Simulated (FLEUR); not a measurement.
# Anisotropy of free Fe(110) film, 4 layers with FLEUR

One state of free Fe(110) film, 4 layers is converged without symmetry. Force theorems then give its anisotropy.

Program: FLEUR MaX-R8.1. Level of theory: PBE; all-electron FLAPW film, Dirac cores, scalar-relativistic bands. Results are calculated unless marked as measured.

## Step 1: The structure

The cell holds 4 atoms: 4 Fe. Cell: a = 2.482 Å, b = 2.482 Å, c = 20.080 Å, α = 90.0°, β = 90.0°, γ = 109.5°. Layers at typed spacings, unrelaxed. Vacuum lies along c.

Structure file:

```xyz
4
Lattice="1.4330 -2.0266 0.0000 1.4330 2.0266 0.0000 0.0000 0.0000 20.0798" Properties=species:S:1:pos:R:3
Fe    0.0000    0.0000    7.0000
Fe    1.4330    0.0000    9.0266
Fe    0.0000    0.0000   11.0532
Fe    1.4330    0.0000   13.0798
```

It is built of layers of Fe (space group 229).

## Step 2: The magnetic state

The force theorems are single passes in this state's potential, so it has to be converged first.

No symmetry is used, so that later steps may turn the spins freely; k and −k are joined. FLEUR takes the sheet as a true film: the images along c are dropped, heights are typed in bohr, and the vacuum on both sides is semi-infinite. inpgen writes inp.xml from crystal.txt; cutoffs, mixing, functional, smearing and local orbitals are then set in the file. The k list scf (kpts.xml, not shown) is a Γ-centred 14×14×1 mesh; where the ranks do not divide the number of points, some are split in two of half the weight.

Contents of inp.xml:

```
<?xml version="1.0" encoding="UTF-8" standalone="no"?>
<fleurInput fleurInputVersion="0.39">
   <comment>
      Fe
   </comment>
   <calculationSetup>
      <cutoffs Kmax="3.68" Gmax="11.0" GmaxXC="11.0" numbands="0"/>
      <scfLoop itmax="150" minDistance="0.00002" maxIterBroyd="15" imix="Anderson" alpha="0.03" precondParam="0.0" spinf="2.0" sdNocoIR="T"/>
      <coreElectrons ctail="F" frcor="F" kcrel="0" coretail_lmax="0"/>
      <xcFunctional name="pbe" relativisticCorrections="F"/>
      <magnetism jspins="2" l_noco="F" l_ss="F">
         <qss>0.0 0.0 0.0</qss>
         <mtNocoParams l_mperp="F" l_mtNocoPot="F" l_relaxSQA="F" mag_mixing_scheme="0" mix_RelaxWeightOffD="1.0" l_constrained="F" mix_constr="1.0"/>
         <sourceFreeMag l_sourceFree="F" l_scaleMag="F" mag_scale="1.0"/>
      </magnetism>
      <soc l_soc="F" theta="0.0" phi="0.0" spav="F"/>
      <expertModes spex="0" secvar="F"/>
      <geometryOptimization l_f="F" forcealpha="1.0" forcemix="BFGS" epsdisp="0.00001" epsforce="0.00001"/>
      <ldaU l_linMix="F" mixParam="0.05" spinf="1.0"/>
   </calculationSetup>
   <cell>
      <bzIntegration valenceElectrons="64.0" mode="hist" fermiSmearingEnergy="0.00183747">
         <kPointListSelection listName="scf"/>
         <xi:include xmlns:xi="http://www.w3.org/2001/XInclude" href="kpts.xml"> </xi:include>
      </bzIntegration>
      <xi:include xmlns:xi="http://www.w3.org/2001/XInclude" href="sym.xml"> </xi:include>
      <filmLattice scale="1.0" dVac="16.75" dTilda="19.25">
         <bravaisMatrixFilm>
            <row-1>    2.7079775365518000    -3.8296584928783730</row-1>
            <row-2>    2.7079775365518000     3.8296584928783730</row-2>
         </bravaisMatrixFilm>
         <vacuumEnergyParameters vacuum="1" spinUp="-.25" spinDown="-.25"/>
         <vacuumEnergyParameters vacuum="2" spinUp="-.25" spinDown="-.25"/>
      </filmLattice>
   </cell>
   <atomSpecies>
      <species name="Iron (Fe) 2.800" element="Fe" atomicNumber="26">
         <mtSphere radius="2.23" gridPoints="737" logIncrement="0.016"/>
         <atomicCutoffs lmax="8" lnonsphr="6"/>
         <electronConfig flipSpins="F">
            <coreConfig>(1s1/2) (2s1/2) (2p1/2) (2p3/2)</coreConfig>
            <valenceConfig>(3s1/2) (3p1/2) (3p3/2) (4s1/2) (3d3/2) (3d5/2)</valenceConfig>
            <stateOccupation state="(3d3/2)" spinUp="1.4" spinDown="1.0"/>
            <stateOccupation state="(3d5/2)" spinUp="3.0" spinDown="0.6"/>
         </electronConfig>
         <energyParameters s="4" p="4" d="3" f="4"/>
         <lo type="SCLO" l="0" n="3" eDeriv="0"/>
         <lo type="SCLO" l="1" n="3" eDeriv="0"/>
      </species>
   </atomSpecies>
   <atomGroups>
      <atomGroup species="Iron (Fe) 2.800">
         <filmPos label="                   1">.0000000000 .0000000000 -5.7445803394</filmPos>
         <force calculate="T" relaxXYZ="TTT"/>
         <nocoParams  alpha="0.0" beta="0.0"/>
      </atomGroup>
      <atomGroup species="Iron (Fe) 2.800">
         <filmPos label="                   2">1.000/2.000 1.000/2.000 -1.9148727616</filmPos>
         <force calculate="T" relaxXYZ="TTT"/>
         <nocoParams  alpha="0.0" beta="0.0"/>
      </atomGroup>
      <atomGroup species="Iron (Fe) 2.800">
         <filmPos label="                   3">.0000000000 .0000000000 1.9148727616</filmPos>
         <force calculate="T" relaxXYZ="TTT"/>
         <nocoParams  alpha="0.0" beta="0.0"/>
      </atomGroup>
      <atomGroup species="Iron (Fe) 2.800">
         <filmPos label="                   4">1.000/2.000 1.000/2.000 5.7445803394</filmPos>
         <force calculate="T" relaxXYZ="TTT"/>
         <nocoParams  alpha="0.0" beta="0.0"/>
      </atomGroup>
   </atomGroups>
   <output dos="F" band="F" slice="F">
      <bandDOS minEnergy="-.5*Htr" maxEnergy="0.5*Htr" sigma="0.015" storeEVData="T"/>
      <plotting iplot="0" polar="F">
         <plot TwoD="T" vec1="  1.0  0.0  0.0" vec2="  0.0  1.0  0.0" vec3="  0.0  0.0  1.0" zero="  0.0  0.0 -0.5" file="plot"/>
      </plotting>
      <moessbauerParams electricFieldGradient="F" isomerShift="F" coreHyperfine="F" valenceHyperfine="F"/>
   </output>
</fleurInput>
```

Contents of crystal.txt:

```
Fe
&input film=T cartesian=F /
1.43300000000  -2.02656800000  0.00000000000
1.43300000000  2.02656800000  0.00000000000
0.00000000000  0.00000000000  1.00000000000
1.8897261246
1.0 1.0 1.0

4
26 0.00000000000  0.00000000000  -5.74458033938 : 2.800
26 0.50000000000  0.50000000000  -1.91487276157 : 2.800
26 0.00000000000  0.00000000000  1.91487276157 : 2.800
26 0.50000000000  0.50000000000  5.74458033938 : 2.800

&kpt div1=14 div2=14 div3=1 gamma=T /
```

Started as:

```bash
OMP_NUM_THREADS=1 inpgen -f crystal.txt -nosym -noco > inpgen.log  # inp.xml is then edited as shown
OMP_NUM_THREADS=1 mpirun -n 4 fleur_MPI > fleur.log
```

Log:

```text
Welcome to FLEUR        (www.flapw.de)
      MaX-Release 8.1          (www.max-centre.eu)

 ========== k-point set info ==========
 Selected k-point list: scf
 k-point list type: mesh
 0 x 0 x 0
 Number of k points: 100

 ------------Calculation Setup---------------------------
 Number of MPI-tasks      :            4
 Number of PE/node        :            4
 Number of OMP-threads    :            1
 k-points in parallel     :            4
 pe's per k-point         :            1
 No of k-point loops      :           25
 Eigenvalue solver        :       lapack
 Number of basis functions:          371
 Approximate size of matrices (H+S) per k-point:         0.004 GB
 --------------------------------------------------------
 Iteration:     1   Distance:      25.77275364 me/bohr^3
 Iteration:     2   Distance:      14.37816618 me/bohr^3
 Iteration:     3   Distance:      12.92870475 me/bohr^3
 Iteration:     4   Distance:       6.22200263 me/bohr^3
 Iteration:     5   Distance:       6.90813170 me/bohr^3
 Iteration:     6   Distance:       5.46058396 me/bohr^3
 Iteration:     7   Distance:       5.45956684 me/bohr^3
 Iteration:     8   Distance:       3.07378190 me/bohr^3
 Iteration:     9   Distance:       1.59258814 me/bohr^3
 Iteration:    10   Distance:       1.67371902 me/bohr^3
[... 26 iterations left out ...]
 Iteration:    37   Distance:       0.00100470 me/bohr^3
 Iteration:    38   Distance:       0.00067423 me/bohr^3
 Iteration:    39   Distance:       0.00039320 me/bohr^3
 Iteration:    40   Distance:       0.00017848 me/bohr^3
 Iteration:    41   Distance:       0.00017087 me/bohr^3
 Iteration:    42   Distance:       0.00007792 me/bohr^3
 Iteration:    43   Distance:       0.00002431 me/bohr^3
 Iteration:    44   Distance:       0.00004859 me/bohr^3
 Iteration:    45   Distance:       0.00002030 me/bohr^3
 Iteration:    46   Distance:       0.00001651 me/bohr^3

 ********************************************************************
 Run finished successfully
 Stop message:
   all done
 ********************************************************************

--- out.xml (last complete iteration) ---
<iteration numberForCurrentRun="   46" overallNumber="   46">
         [... left out ...]
         <bandgap value="0.0000000000" units="eV"/>
         <sumValenceSingleParticleEnergies value="-85.4912057224" units="Htr"/>
         <FermiEnergy value="-0.1739380910" units="Htr"/>
         <valenceDensity>
            <mtCharges spin="1">
               <mtCharge atomType="1" total="8.6453179" s="1.1743537" p="3.1132395" d="4.3467477" f="0.0083818"/>
               <mtCharge atomType="2" total="8.5850915" s="1.1704892" p="3.1404096" d="4.2592972" f="0.0114478"/>
               <mtCharge atomType="3" total="8.5850915" s="1.1704892" p="3.1404096" d="4.2592973" f="0.0114478"/>
               <mtCharge atomType="4" total="8.6453180" s="1.1743537" p="3.1132395" d="4.3467478" f="0.0083818"/>
            </mtCharges>
            <mtCharges spin="2">
               <mtCharge atomType="1" total="5.9568754" s="1.1725213" p="3.1179675" d="1.6591724" f="0.0057941"/>
               <mtCharge atomType="2" total="6.1198163" s="1.1772079" p="3.1759361" d="1.7564939" f="0.0083298"/>
               <mtCharge atomType="3" total="6.1198164" s="1.1772079" p="3.1759361" d="1.7564940" f="0.0083298"/>
               <mtCharge atomType="4" total="5.9568757" s="1.1725213" p="3.1179675" d="1.6591728" f="0.0057941"/>
            </mtCharges>
            <spinDependentCharge spin="1" total="37.1187505" interstitial="2.5259376" mtSpheres="34.4608190" vacuum1="0.0659970" vacuum2="0.0659970"/>
            <spinDependentCharge spin="2" total="26.8812497" interstitial="2.6191305" mtSpheres="24.1533838" vacuum1="0.0543677" vacuum2="0.0543677"/>
            <totalCharge value="64.0000002168"/>
         </valenceDensity>
         [... left out ...]
         <allElectronCharges>
            <spinDependentCharge spin="1" total="57.1187505" interstitial="2.5259376" mtSpheres="54.4608190" vacuum1="0.0659970" vacuum2="0.0659970"/>
            <spinDependentCharge spin="2" total="46.8812497" interstitial="2.6191305" mtSpheres="44.1533838" vacuum1="0.0543677" vacuum2="0.0543677"/>
            <totalCharge value="104.0000002181"/>
         </allElectronCharges>
         <magneticMomentsInMTSpheres units="muBohr">
            <globalMagMoment atomType="1" vec="0.00000   0.00000   2.68844"/>
            <localMagMoment atomType="1" vec="0.00000   0.00000   2.68844"/>
            <globalMagMoment atomType="2" vec="0.00000   0.00000   2.46528"/>
            <localMagMoment atomType="2" vec="0.00000   0.00000   2.46528"/>
            <globalMagMoment atomType="3" vec="0.00000   0.00000   2.46528"/>
            <localMagMoment atomType="3" vec="0.00000   0.00000   2.46528"/>
            <globalMagMoment atomType="4" vec="0.00000   0.00000   2.68844"/>
            <localMagMoment atomType="4" vec="0.00000   0.00000   2.68844"/>
         </magneticMomentsInMTSpheres>
         <moessbauerParams unitsHFF="kG" unitsIS="e/bohr^3" unitsEFG="Htr/bohr^2">
         </moessbauerParams>
         <totalEnergy value="    -5091.1446354015" units="Htr">
            <sumOfEigenvalues value="    -2995.6910953546">
               <coreElectrons value="-2910.1998896322"/>
               <valenceElectrons value="-85.4912057224"/>
            </sumOfEigenvalues>
            <densityCoulombPotentialIntegral value="-7866.0856315815"/>
            <densityEffectivePotentialIntegral value="-8156.5158410355"/>
            <chargeDenXCDenIntegral value="-223.7508017181"/>
            <FockExchangeEnergyValence value="0.0000000000"/>
            <FockExchangeEnergyCore value="0.0000000000"/>
            <atomTypeDependentContributions atomType="1">
               <electronNucleiInteractionDifferentMTs value="1518.4145495952"/>
               <MadelungTerm value="-5.3568546110"/>
            </atomTypeDependentContributions>
            <atomTypeDependentContributions atomType="2">
               <electronNucleiInteractionDifferentMTs value="1519.0105102176"/>
               <MadelungTerm value="-4.8059676961"/>
            </atomTypeDependentContributions>
            <atomTypeDependentContributions atomType="3">
               <electronNucleiInteractionDifferentMTs value="1519.0105099586"/>
               <MadelungTerm value="-4.8059677667"/>
            </atomTypeDependentContributions>
            <atomTypeDependentContributions atomType="4">
               <electronNucleiInteractionDifferentMTs value="1518.4145490947"/>
               <MadelungTerm value="-5.3568546337"/>
            </atomTypeDependentContributions>
            <tkbTimesEntropy value="0.0013690672"/>
            <freeEnergy value="-5091.1460044687"/>
            <extrapolationTo0K value="-5091.1453199351"/>
         </totalEnergy>
         <densityConvergence units="me/bohr^3">
            <chargeDensity spin="1" distance="0.0000087661"/>
            <chargeDensity spin="2" distance="0.0000119019"/>
            <overallChargeDensity distance="0.0000165127"/>
            <spinDensity distance="0.0000128192"/>
         </densityConvergence>
      </iteration>
```

Run time: 5.7 min. Hardware: 4 MPI ranks of Arm Neoverse V1, shared host; peak memory 0.85 GiB.

Spin moment in the muffin-tin sphere by atom:

```
atom  spin moment in the muffin-tin sphere (μB)
 Fe1                                       2.69
 Fe2                                       2.47
 Fe3                                       2.47
 Fe4                                       2.69
```

This step gave:

```yaml
free_energy: -138537.1404 eV
program_s_band_gap_on_this_mesh_in_a_metal_only_a_level_spacing: 0 eV
magnetization: 10.24 μB
final_state: ferromagnetic
```

After 46 cycles the largest moment stands at 2.69 μB.

## Step 3: Energy against the direction of the moments, rung 1

Anisotropy is a small difference, so it is taken from sums over occupied states at a frozen potential, where most errors cancel.

One pass with spin–orbit coupling for each direction, from the saved density. Inversion lets half of the mesh serve, which the program's warning doesn't know. The k list mae (kpts.xml, not shown) is a Γ-centred 21×21×1 mesh.

inp.xml, as its differences from that of step 2:

```diff
@@ -6,4 +6,4 @@
    <calculationSetup>
-      <cutoffs Kmax="3.68" Gmax="11.0" GmaxXC="11.0" numbands="0"/>
-      <scfLoop itmax="150" minDistance="0.00002" maxIterBroyd="15" imix="Anderson" alpha="0.03" precondParam="0.0" spinf="2.0" sdNocoIR="T"/>
+      <cutoffs Kmax="3.68" Gmax="11.0" GmaxXC="11.0" numbands="128"/>
+      <scfLoop itmax="1" minDistance="0.00002" maxIterBroyd="15" imix="Anderson" alpha="0.03" precondParam="0.0" spinf="2.0" sdNocoIR="T"/>
       <coreElectrons ctail="F" frcor="F" kcrel="0" coretail_lmax="0"/>
@@ -15,3 +15,3 @@
       </magnetism>
-      <soc l_soc="F" theta="0.0" phi="0.0" spav="F"/>
+      <soc l_soc="T" theta="0.0" phi="0.0" spav="F"/>
       <expertModes spex="0" secvar="F"/>
@@ -22,3 +22,3 @@
       <bzIntegration valenceElectrons="64.0" mode="hist" fermiSmearingEnergy="0.00183747">
-         <kPointListSelection listName="scf"/>
+         <kPointListSelection listName="mae"/>
          <xi:include xmlns:xi="http://www.w3.org/2001/XInclude" href="kpts.xml"> </xi:include>
@@ -79,2 +79,5 @@
    </output>
+   <forceTheorem>
+      <MAE theta="0.0 1.5707963 1.5707963" phi="0.0 0.0 1.5707963"/>
+   </forceTheorem>
 </fleurInput>
```

Started as:

```bash
OMP_NUM_THREADS=1 mpirun -n 4 fleur_MPI -warn_only > fleur.log
```

Log:

```text
[banner, memory and clock lines left out]
Welcome to FLEUR        (www.flapw.de)
      MaX-Release 8.1          (www.max-centre.eu)
************FLEUR-Warning*****************
Error message: k-point set is not compatible to missing time-reversal symmetry in calculation.
Error occurred in subroutine: gen_bz
Error from PE:0/4
Other PEs with error messages:
     1-k-point set is not compatible to missing time-reversal symmetry in calculation.
     2-k-point set is not compatible to missing time-reversal symmetry in calculation.
     3-k-point set is not compatible to missing time-reversal symmetry in calculation.
*****************************************

 ========== k-point set info ==========
 Selected k-point list: mae
 k-point list type: mesh
 0 x 0 x 0
 Number of k points: 224

************FLEUR-Warning*****************
Error message: k-point set is not compatible to missing time-reversal symmetry in calculation.
Error occurred in subroutine: gen_bz
Error from PE:1/4
Other PEs with error messages:
     2-k-point set is not compatible to missing time-reversal symmetry in calculation.
     3-k-point set is not compatible to missing time-reversal symmetry in calculation.
*****************************************
 [... set-up left out ...]
 ********************************************************************
 Run finished successfully
 Stop message:
   Forcetheorem MAE
 ********************************************************************

--- out.xml (force theorem) ---
<Forcetheorem_MAE Angles="3" units="Htr">
            <Angle theta="0.0000000" phi="0.0000000" ev-sum="-85.493468372"/>
            <Angle theta="1.5707963" phi="0.0000000" ev-sum="-85.493455075"/>
            <Angle theta="1.5707963" phi="1.5707963" ev-sum="-85.493458228"/>
         </Forcetheorem_MAE>
```

Wall time 82 s (4 MPI ranks); peak memory 1.1 GiB; 5.5 min of CPU time.

Anisotropy energies, by row:

```
axis  x  y  z  band energy less the first axis' (meV a cell)
   z  0  0  1                                              0
   x  1  0  0                                         0.3618
   y  0  1  0                                          0.276
```

Shape anisotropy is not in these numbers.

## Step 4: Energy against the direction of the moments, rung 2

A second rung shows how far the first can be trusted.

The k list mae (kpts.xml, not shown) is a Γ-centred 32×32×1 mesh.

inp.xml is that of step 3.

Log:

```text
[banner, memory and clock lines left out]
Welcome to FLEUR        (www.flapw.de)
      MaX-Release 8.1          (www.max-centre.eu)
************FLEUR-Warning*****************
Error message: k-point set is not compatible to missing time-reversal symmetry in calculation.
Error occurred in subroutine: gen_bz
Error from PE:0/4
Other PEs with error messages:
     1-k-point set is not compatible to missing time-reversal symmetry in calculation.
     2-k-point set is not compatible to missing time-reversal symmetry in calculation.
[...]
3-k-point set is not compatible to missing time-reversal symmetry in calculation.
*****************************************
 [... set-up left out ...]
 ********************************************************************
 Run finished successfully
 Stop message:
   Forcetheorem MAE
 ********************************************************************

--- out.xml (force theorem) ---
<Forcetheorem_MAE Angles="3" units="Htr">
            <Angle theta="0.0000000" phi="0.0000000" ev-sum="-85.493481681"/>
            <Angle theta="1.5707963" phi="0.0000000" ev-sum="-85.493467531"/>
            <Angle theta="1.5707963" phi="1.5707963" ev-sum="-85.493469882"/>
         </Forcetheorem_MAE>
```

Run time: 2.9 min. Hardware: 4 MPI ranks; peak memory 2 GiB.

Anisotropy energies, by row:

```
axis  x  y  z  band energy less the first axis' (meV a cell)
   z  0  0  1                                              0
   x  1  0  0                                          0.385
   y  0  1  0                                         0.3211
```

(Continued in part 2 of 2.)

[Logs and program files are shortened in this print: banners, set-up blocks, solver, clock and traceback lines can be left out without a mark of their own.]

[Logs are printed without paths, hosts, clocks, repeated set-up lines and the standing remarks that a program may print on its own settings, such as how far it seeks lower states.]

[Hosts, paths, dates, database ids (printed as entryN), source tags and the programs' standing remarks are cut or masked in the printed files.]

[Where a cell is said to come from a database of computed structures, the database is the Materials Project.]
